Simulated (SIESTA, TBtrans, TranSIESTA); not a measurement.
**Green-function transport: Ag(111) with the stacking steps - - -**

A study of how the conductance of Ag(111) with the stacking steps - - - changes with the level of theory. The current runs along the third cell vector; the first and last atoms are layers of the leads.

Main program and level: SIESTA 5.4.2, TranSIESTA 5.4.2 and TBtrans 5.4.2; PBE, numerical atomic orbitals (DZP), PseudoDojo norm-conserving files converted to PSML; other levels are named step by step, in the first sound run; inputs show where later runs differ.

### 1. Starting point

The cell holds 15 atoms: 15 Ag. Cell: a = 2.934 Å, b = 2.934 Å, c = 35.940 Å, α = 90.0°, β = 90.0°, γ = 60.0°. Regions: left electrode layer, 3 atoms (3 Ag); scattering region, 9 atoms (9 Ag); right electrode layer, 3 atoms (3 Ag). The structure's axis is c.

As a file:

```xyz
15
Lattice="2.9345 0.0000 0.0000 1.4672 2.5413 0.0000 0.0000 0.0000 35.9401" Properties=species:S:1:pos:R:3 pbc="T T T"
Ag    0.0000    0.0000    1.1980
Ag    1.4672    0.8471    3.5940
Ag    2.9345    1.6942    5.9900
Ag    0.0000    0.0000    8.3860
Ag    1.4672    0.8471   10.7820
Ag    2.9345    1.6942   13.1780
Ag    1.4672    0.8471   15.5740
Ag    0.0000    0.0000   17.9700
Ag    2.9345    1.6942   20.3660
Ag    0.0000    0.0000   22.7620
Ag    1.4672    0.8471   25.1580
Ag    2.9345    1.6942   27.5540
Ag    0.0000    0.0000   29.9500
Ag    1.4672    0.8471   32.3460
Ag    2.9345    1.6942   34.7421
```

### 2. One principal layer of the lead

The half-infinite leads enter through self-energies, which come from the Hamiltonian of one bulk principal layer. This run also gives the lead's Fermi level, to which the junction is matched.

Contents of ELEC.fdf:

```
SystemLabel ELEC
NumberOfAtoms 3
NumberOfSpecies 1
%block ChemicalSpeciesLabel
  1 47 Ag
%endblock ChemicalSpeciesLabel
LatticeConstant 1.0 Ang
%block LatticeVectors
  2.934493 0.000000 0.000000
  1.467247 2.541346 0.000000
  0.000000 0.000000 7.188011
%endblock LatticeVectors
AtomicCoordinatesFormat Ang
%block AtomicCoordinatesAndAtomicSpecies
  0.000000 0.000000 1.198002 1
  1.467247 0.847115 3.594005 1
  2.934493 1.694230 5.990009 1
%endblock AtomicCoordinatesAndAtomicSpecies
XC.Functional GGA
XC.Authors PBE
PAO.BasisSize DZP
PAO.EnergyShift 0.01 Ry
PAO.SplitNorm 0.15
Mesh.Cutoff 300 Ry
ElectronicTemperature 300 K
Spin non-polarized
MaxSCFIterations 200
SCF.MustConverge true
SCF.DM.Tolerance 0.0001
SCF.H.Tolerance 0.001 eV
SCF.Mixer.Method Pulay
SCF.Mixer.Weight 0.05
SCF.Mixer.History 10
WriteMullikenPop 1
%block kgrid.MonkhorstPack
  10 0 0 0.0
  0 10 0 0.0
  0 0 14 0.0
%endblock kgrid.MonkhorstPack
Diag.ParallelOverK true
TS.HS.Save true
TS.DE.Save true
```

Launch:

```
$ OMP_NUM_THREADS=1 mpirun -n 4 siesta ELEC.fdf > dzp.lead.out
```

Log:

```text
[set-up: chosen lines alone; mixer, timer, moment and ruler lines and repeats of a warning are left out throughout]
                           *  WELCOME TO SIESTA  *
reinit: Reading from file ELEC.fdf
reinit: System Label: ELEC
Semicore shell(s) with  8 electrons included in the valence for Ag
%block PAO.Basis                 # Define Basis set
# WARNING: This information might be incomplete!
Ag                    5                    # Species label, number of l-shells
 n=4   0   1                         # n, l, Nzeta
   2.481
   1.000
 n=5   0   2                         # n, l, Nzeta
   6.899      5.057
   1.000      1.000
 n=4   1   1                         # n, l, Nzeta
   2.799
   1.000
 n=5   1   1                         # n, l, Nzeta
   6.899
   1.000
 n=4   2   2                         # n, l, Nzeta
   4.369      2.859
   1.000      1.000
%endblock PAO.Basis
siesta: System type = bulk
initatomlists: Number of atoms, orbitals, and projectors:      3    57    54
redata: Spin configuration                          = none
redata: Mesh Cutoff                                 =   300.0000 Ry
redata: Max. number of SCF Iter                     =      200
Total number of electrons:    57.000000
siesta: k-grid: Number of k-points = 760
Attempting to read DM from file... Failed...
InitMesh: MESH = 30 x 30 x 80 = 72000
InitMesh: Mesh cutoff (required, used) =   300.000   342.345 Ry
[...]
iscf     Eharris(eV)        E_KS(eV)     FreeEng(eV)     dDmax    Ef(eV) dHmax(eV)
   scf:    1   -12609.992095   -12638.371466   -12638.375308  1.349223 -0.303037 13.182233
   scf:    2   -12645.039118   -12641.787698   -12641.791225  0.179071 -0.604562 11.370322
   scf:    3   -12655.484517   -12651.381116   -12651.382944  0.856052 -1.965038  0.532763
   scf:    4   -12651.155062   -12651.314077   -12651.316139  0.082569 -2.120808  0.960460
   scf:    5   -12651.437263   -12651.393599   -12651.395409  0.107363 -2.164997  0.157018
   scf:    6   -12651.392949   -12651.394383   -12651.396178  0.011278 -2.122913  0.090804
   scf:    7   -12651.394932   -12651.394672   -12651.396470  0.001655 -2.125541  0.065088
   scf:    8   -12651.394975   -12651.394832   -12651.396634  0.001727 -2.126657  0.045880
   scf:    9   -12651.395044   -12651.394978   -12651.396785  0.002716 -2.131169  0.002835
mix: Pulay -- inversion failed, > SVD [rank/size] 3 / 8
   scf:   10   -12651.394978   -12651.394978   -12651.396786  0.000058 -2.131390  0.001565
   scf:   11   -12651.394978   -12651.394978   -12651.396786  0.000017 -2.131394  0.001403
   scf:   12   -12651.394978   -12651.394978   -12651.396786  0.000023 -2.131377  0.001294
   scf:   13   -12651.394978   -12651.394978   -12651.396786  0.000130 -2.131423  0.000028
   scf:   14   -12651.394978   -12651.394978   -12651.396786  0.000000 -2.131423  0.000027
SCF Convergence by DM+H criterion
max |DM_out - DM_in|         :     0.0000003098
max |H_out - H_in|      (eV) :     0.0000267198
SCF cycle converged after 14 iterations
[...]
siesta: E_KS(eV) =           -12651.3950
[...]
Max    0.001372    constrained
[...]
siesta: Final energy (eV):
siesta:  Band Struct. =   -1807.171453
siesta:       Kinetic =    4323.185322
siesta:       Hartree =    2980.725958
siesta:         Edftu =       0.000000
siesta:       Eso     =       0.000000
siesta:    Ext. field =       0.000000
siesta:         Exch. =   -1786.315010
siesta:         Corr. =    -103.403201
siesta:     Bulk bias =       0.000000
siesta:   Exch.-corr. =   -1889.718211
siesta:  Ion-electron =  -10510.199583
siesta:       Ion-ion =   -7555.388464
siesta:       Ekinion =       0.000000
siesta: D3 dispersion =       0.000000
siesta:         Total =  -12651.394978
siesta:         Fermi =      -2.131423
[...]
WARNING: BASIS_ENTHALPY and BASIS_HARRIS_ENTHALPY files are deprecated. They will be removed in future releases.
[...]
Mulliken Atomic Populations:
Atom #   charge [q] valence [e]  Species
     1     0.000044   18.999956  Ag
     2    -0.000089   19.000089  Ag
     3     0.000044   18.999956  Ag
--------------------
 Total     0.000000
[...]
Job completed
Job completed
```

It took 12 s on 4 MPI ranks of Arm Neoverse V1, shared host; peak memory 0.65 GiB.

Numbers from this step:

| Quantity | Value |
| --- | --- |
| free energy | -12651.3968 eV |
| Fermi energy | -2.131 eV |
| orbitals | 57 |
| largest coupling past the next principal layer | 0 eV |

SIESTA lists orbital radii in bohr. The longest on the lead's atoms, 6.90 bohr, is 3.65 Å, so two such orbitals overlap up to 7.30 Å; the nearest atoms of layers two apart are 9.73 Å apart. The projectors of the pseudopotentials let the Hamiltonian reach a little farther than the overlap.

A principal layer may touch only the next one. The stored Hamiltonian has no element past the next layer.

### 3. The junction at zero bias, case PBE, DZP

This step: PBE, numerical atomic orbitals (DZP), PseudoDojo norm-conserving files converted to PSML; open system by non-equilibrium Green functions (TranSIESTA 5.4.2).

The scattering region is made self-consistent with the leads attached; the density comes from a contour in the complex plane, and the charge is free to flow in or out.

Contents of DEV.fdf:

```
SystemLabel DEV
NumberOfAtoms 15
NumberOfSpecies 1
%block ChemicalSpeciesLabel
  1 47 Ag
%endblock ChemicalSpeciesLabel
LatticeConstant 1.0 Ang
%block LatticeVectors
  2.934493 0.000000 0.000000
  1.467247 2.541346 0.000000
  0.000000 0.000000 35.940054
%endblock LatticeVectors
AtomicCoordinatesFormat Ang
%block AtomicCoordinatesAndAtomicSpecies
  0.000000 0.000000 1.198002 1
  1.467247 0.847115 3.594005 1
  2.934493 1.694230 5.990009 1
  0.000000 0.000000 8.386013 1
  1.467247 0.847115 10.782016 1
  2.934493 1.694230 13.178020 1
  1.467247 0.847115 15.574024 1
  0.000000 0.000000 17.970027 1
  2.934493 1.694230 20.366031 1
  0.000000 0.000000 22.762034 1
  1.467247 0.847115 25.158038 1
  2.934493 1.694230 27.554042 1
  0.000000 0.000000 29.950045 1
  1.467247 0.847115 32.346049 1
  2.934493 1.694230 34.742052 1
%endblock AtomicCoordinatesAndAtomicSpecies
XC.Functional GGA
XC.Authors PBE
PAO.BasisSize DZP
PAO.EnergyShift 0.01 Ry
PAO.SplitNorm 0.15
Mesh.Cutoff 300 Ry
ElectronicTemperature 300 K
Spin non-polarized
MaxSCFIterations 200
SCF.MustConverge true
SCF.DM.Tolerance 0.002
SCF.H.Tolerance 0.03 eV
TS.SCF.DM.Tolerance 0.0001
TS.SCF.H.Tolerance 2.205e-04 Ry
SCF.Mixer.Method Pulay
SCF.Mixer.Weight 0.05
SCF.Mixer.History 10
WriteMullikenPop 1
%block kgrid.MonkhorstPack
  10 0 0 0.0
  0 10 0 0.0
  0 0 2 0.0
%endblock kgrid.MonkhorstPack
%block TS.Elecs
  Left
  Right
%endblock TS.Elecs
%block TS.Elec.Left
  HS ELEC.TSHS
  DM-init bulk
  chemical-potential Left
  semi-inf-direction -A3
  electrode-position 1
  bulk true
  Eta 0.0001 eV
  Out-of-core true
  tbt.Out-of-core false
%endblock TS.Elec.Left
%block TS.Elec.Right
  HS ELEC.TSHS
  DM-init bulk
  chemical-potential Right
  semi-inf-direction +A3
  electrode-position end -1
  bulk true
  Eta 0.0001 eV
  Out-of-core true
  tbt.Out-of-core false
%endblock TS.Elec.Right
%block TS.ChemPots
  Left
  Right
%endblock TS.ChemPots
%block TS.ChemPot.Left
  mu V/2
  contour.eq
    begin
      C-Left
      T-Left
    end
%endblock TS.ChemPot.Left
%block TS.Contour.C-Left
  part circle
  from -110.0 eV + V/2 to -10 kT + V/2
  points 40
  method g-legendre
%endblock TS.Contour.C-Left
%block TS.Contour.T-Left
  part tail
  from prev to inf
  points 10
  method g-fermi
%endblock TS.Contour.T-Left
%block TS.ChemPot.Right
  mu -V/2
  contour.eq
    begin
      C-Right
      T-Right
    end
%endblock TS.ChemPot.Right
%block TS.Contour.C-Right
  part circle
  from -110.0 eV - V/2 to -10 kT - V/2
  points 40
  method g-legendre
%endblock TS.Contour.C-Right
%block TS.Contour.T-Right
  part tail
  from prev to inf
  points 10
  method g-fermi
%endblock TS.Contour.T-Right
TS.Elecs.Neglect.Principal true
TS.Contours.Eq.Pole 2.5 eV
%block TS.Contours.nEq
  neq
%endblock TS.Contours.nEq
%block TS.Contour.nEq.neq
  part line
  from -|V|/2 - 5 kT to |V|/2 + 5 kT
  delta 0.02 eV
  method mid-rule
%endblock TS.Contour.nEq.neq
Diag.ParallelOverK true
SaveElectrostaticPotential true
DM.UseSaveDM true
SolutionMethod transiesta
TS.Voltage 0 eV
TS.SCF.dQ.Converge false
TS.Contours.nEq.Eta 0.005 eV
```

Launch:

```
$ OMP_NUM_THREADS=1 mpirun -n 4 siesta DEV.fdf > dzp.scf0.out
```

Log:

```text
[set-up: chosen lines alone; mixer, timer, moment and ruler lines and repeats of a warning are left out throughout]
                           *  WELCOME TO SIESTA  *
reinit: Reading from file DEV.fdf
reinit: System Label: DEV
Semicore shell(s) with  8 electrons included in the valence for Ag
# WARNING: This information might be incomplete!
siesta: System type = bulk
initatomlists: Number of atoms, orbitals, and projectors:     15   285   270
redata: Spin configuration                          = none
redata: Mesh Cutoff                                 =   300.0000 Ry
redata: Max. number of SCF Iter                     =      200
Total number of electrons:   285.000000
siesta: k-grid: Number of k-points = 116
Electrode: Left has very few k-points in the semi-infinite direction, at least 20 is recommended.
ts: Voltage                                         =    0.0000 Volts
ts: Electronic temperature                          =  300.000000 K
ts: Solution method                                 =    BTD
ts:           >> Electrodes <<
ts: >> Left
ts:   Semi-infinite direction for electrode         = negative wrt. E3
ts:   Chemical shift                                =    0.000000 eV
ts:   Electronic temperature                        =  300.000000 K
ts:   Bulk H, S in electrode region                 =    T
ts: >> Right
ts:   Semi-infinite direction for electrode         = positive wrt. E3
ts:   Chemical shift                                =    0.000000 eV
ts:   Electronic temperature                        =  300.000000 K
ts:   Bulk H, S in electrode region                 =    T
ts:            >> Residual contour <<
ts:    Number of poles                              =   16
ts:          >> Equilibrium contour <<
 Left principal cell is perfect!
 Right principal cell is perfect!
Attempting to read DM, EDM from TSDE file... Failed...
Attempting to read DM from file... Failed...
transiesta: Initialization run using siesta
InitMesh: MESH = 30 x 30 x 384 = 345600
InitMesh: Mesh cutoff (required, used) =   300.000   315.506 Ry
[...]
iscf     Eharris(eV)        E_KS(eV)     FreeEng(eV)     dDmax    Ef(eV) dHmax(eV)
   scf:    1   -63049.184226   -63191.595029   -63191.608319  1.396685 -0.320930 15.958716
   scf:    2   -63198.724272   -63200.780910   -63200.792447  0.195136 -0.558630 65.957276
   scf:    3   -63179.077404   -63190.773003   -63190.784346  0.014609 -0.442290 89.989435
   scf:    4   -63271.027614   -63249.249350   -63249.260148  0.627286 -2.181725 12.523734
   scf:    5   -63259.538677   -63256.105457   -63256.119851  0.267028 -2.980766 14.498595
   scf:    6   -63256.290070   -63256.199126   -63256.213610  0.002212 -2.986257 13.744075
   scf:    7   -63255.238866   -63256.651773   -63256.666288  0.042551 -3.063600  8.945377
   scf:    8   -63256.393524   -63256.528215   -63256.542602  0.004220 -3.077231 10.502241
   scf:    9   -63257.071463   -63256.898938   -63256.913881  0.013355 -3.070916  3.053684
   scf:   10   -63256.250015   -63256.633279   -63256.647887  0.017186 -3.203124  8.390094
   scf:   11   -63256.912288   -63256.814673   -63256.829230  0.041764 -3.148676  5.931566
   scf:   12   -63256.979252   -63256.933909   -63256.948625  0.009570 -3.194280  1.546229
   scf:   13   -63256.944136   -63256.941564   -63256.956354  0.003567 -3.206306  0.326603
   scf:   14   -63256.942189   -63256.942065   -63256.956887  0.002906 -3.210060  0.053700
   scf:   15   -63256.941470   -63256.941909   -63256.956722  0.001838 -3.215723  0.253747
   scf:   16   -63256.942055   -63256.942112   -63256.956925  0.000388 -3.214187  0.039423
   scf:   17   -63256.942135   -63256.942127   -63256.956939  0.000573 -3.215737  0.001546
SCF Convergence by DM+H criterion
max |DM_out - DM_in|         :     0.0005731177
max |H_out - H_in|      (eV) :     0.0015459359
SCF cycle converged after 17 iterations
[...]
*  WELCOME TO TRANSIESTA  *
[...]
transiesta: Initializing bulk DM in electrodes.
[...]
transiesta: Charge distribution, target =    285.00000
Total charge                  [Q]  :    285.00142
Device                        [D]  :    170.72357
Left                          [E1] :    56.72443
Left                 / device [C1] :     0.27673
Right                         [E2] :    56.72443
Right                / device [C2] :     0.27669
Other                         [O]  :      0.27557
Excess charge                [dQ]  :  1.42173E-03
ts-q:         D        E1        C1        E2        C2         dQ
ts-q:   170.810    56.724     0.289    56.724     0.296  0.120E+00
[...]
iscf     Eharris(eV)        E_KS(eV)     FreeEng(eV)     dDmax    Ef(eV) dHmax(eV)
ts-scf:    1   -71584.332855   -71583.689587   -71583.689587  0.010033 -3.215737  2.654465
ts-q:   170.455    56.724     0.165    56.724     0.088 -0.567E+00
ts-scf:    2   -71565.307107   -71577.057618   -71577.057618  0.113688 -3.215737 12.309272
ts-q:   170.672    56.724     0.244    56.724     0.340 -0.196E-01
ts-scf:    3   -71588.284182   -71582.819521   -71582.819521  0.134428 -3.215737  8.890440
ts-q:   170.722    56.724     0.301    56.724     0.291  0.385E-01
ts-scf:    4   -71583.837654   -71583.613709   -71583.613709  0.029603 -3.215737  2.887264
ts-q:   170.732    56.724     0.278    56.724     0.281  0.146E-01
ts-scf:    5   -71582.511639   -71583.098302   -71583.098302  0.011674 -3.215737  0.316636
ts-q:   170.728    56.724     0.275    56.724     0.275  0.172E-02
ts-scf:    6   -71582.769165   -71582.941446   -71582.941446  0.002945 -3.215737  0.022770
ts-q:   170.727    56.724     0.275    56.724     0.275  0.185E-02
ts-scf:    7   -71582.950534   -71582.945923   -71582.945923  0.000191 -3.215737  0.022099
ts-q:   170.727    56.724     0.275    56.724     0.275  0.181E-02
ts-scf:    8   -71582.946877   -71582.946421   -71582.946421  0.000175 -3.215737  0.015771
ts-q:   170.727    56.724     0.275    56.724     0.275  0.202E-02
ts-scf:    9   -71582.941319   -71582.943763   -71582.943763  0.000270 -3.215737  0.023649
ts-q:   170.727    56.724     0.275    56.724     0.275  0.114E-02
ts-scf:   10   -71582.905033   -71582.924893   -71582.924893  0.000406 -3.215737  0.044860
ts-q:   170.727    56.724     0.274    56.724     0.276  0.253E-02
ts-scf:   11   -71582.948150   -71582.935953   -71582.935953  0.000970 -3.215737  0.149498
ts-q:   170.727    56.724     0.275    56.724     0.275  0.163E-02
ts-scf:   12   -71582.902926   -71582.920027   -71582.920027  0.000727 -3.215737  0.005673
ts-q:   170.727    56.724     0.275    56.724     0.275  0.128E-02
ts-scf:   13   -71582.912377   -71582.916392   -71582.916392  0.000063 -3.215737  0.001122
SCF Convergence by DM+H criterion
max |DM_out - DM_in|         :     0.0000633108
max |H_out - H_in|      (eV) :     0.0011218580
     Q(TS) - Q(dev)          :     0.0012835508
SCF cycle converged after 13 iterations
[...]
siesta: E_KS(eV) =           -63256.9436
[...]
Max    0.078938    constrained
[...]
Max    0.042240    constrained
[...]
transiesta: Charge distribution, target =    285.00000
Total charge                  [Q]  :    285.00128
Device                        [D]  :    170.72706
Left                          [E1] :    56.72443
Left                 / device [C1] :     0.27488
Right                         [E2] :    56.72443
Right                / device [C2] :     0.27492
Other                         [O]  :      0.27557
Excess charge                [dQ]  :  1.28355E-03
[...]
siesta: Final energy (eV):
siesta:  Band Struct. =   -9342.944808
siesta:       Kinetic =   21616.370407
siesta:       Hartree =   14596.755037
siesta:         Edftu =       0.000000
siesta:       Eso     =       0.000000
siesta:    Ext. field =       0.000000
siesta:         Exch. =   -8931.685108
siesta:         Corr. =    -517.018019
siesta:     Bulk bias =       0.000000
siesta:   Exch.-corr. =   -9448.703127
siesta:  Ion-electron =  -52244.650151
siesta:       Ion-ion =  -37776.715793
siesta:       Ekinion =       0.000000
siesta: D3 dispersion =       0.000000
siesta:         Total =  -63256.943625
ts:         E-dN  =       0.000000
ts:     Band Stru =   -5600.756492
ts:       Kinetic =   12972.772699
ts:      Ion-elec =  -51927.025209
ts:         Total =  -71582.916392
siesta:         Fermi =      -3.215737
siesta: Atomic forces (eV/Ang):
siesta:      1   -0.000000   -0.000000    0.001344
siesta:      2    0.000000    0.000001    0.004141
siesta:      3   -0.000001    0.000000    0.075162
siesta:      4   -0.000000   -0.000001    0.042240
siesta:      5   -0.000001   -0.000000    0.012345
siesta:      6   -0.000016   -0.000009    0.001693
siesta:      7   -0.000001   -0.000000   -0.009845
siesta:      8    0.000000   -0.000000    0.010880
siesta:      9    0.000018    0.000011   -0.001584
siesta:     10    0.000000   -0.000000   -0.014764
siesta:     11   -0.000001   -0.000000   -0.000914
siesta:     12    0.000000    0.000001   -0.036736
siesta:     13    0.000004    0.000001   -0.078938
siesta:     14   -0.000001    0.000000   -0.004363
siesta:     15    0.000001    0.000001   -0.001325
siesta: ----------------------------------------
siesta:    Tot    0.000001    0.000004   -0.000663
[...]
WARNING: BASIS_ENTHALPY and BASIS_HARRIS_ENTHALPY files are deprecated. They will be removed in future releases.
[...]
Mulliken Atomic Populations:
Atom #   charge [q] valence [e]  Species
     1     0.000044   18.999956  Ag
     2    -0.000115   19.000115  Ag
     3     0.000416   18.999584  Ag
     4    -0.002985   19.002985  Ag
     5     0.007225   18.992775  Ag
     6    -0.010123   19.010123  Ag
     7     0.004804   18.995196  Ag
     8     0.005291   18.994709  Ag
     9    -0.010430   19.010430  Ag
    10     0.007214   18.992786  Ag
    11    -0.002142   19.002142  Ag
    12    -0.000809   19.000809  Ag
    13     0.000386   18.999614  Ag
    14    -0.000105   19.000105  Ag
    15     0.000045   18.999955  Ag
--------------------
 Total    -0.001284
[...]
Job completed
Job completed
```

Run time: 2.2 min. Hardware: 4 MPI ranks; peak memory 0.88 GiB.

This step gave:

```
orbitals                         : 285
excess charge of the open region : 0.00128 e
```

The open region is not held to a fixed charge; it ends 0.0013 electron over neutrality, which is small.

[end of part 1 of 3]

[Logs are printed without paths, hosts, clocks, repeated set-up lines and the standing remarks that a program may print on its own settings, such as how far it seeks lower states.]

[Hosts, paths, dates, database ids (printed as entryN), source tags and the programs' standing remarks are cut or masked in the printed files.]

[The hand estimate by Mott's formula is printed only where it lies within 25 % of the full integral.]
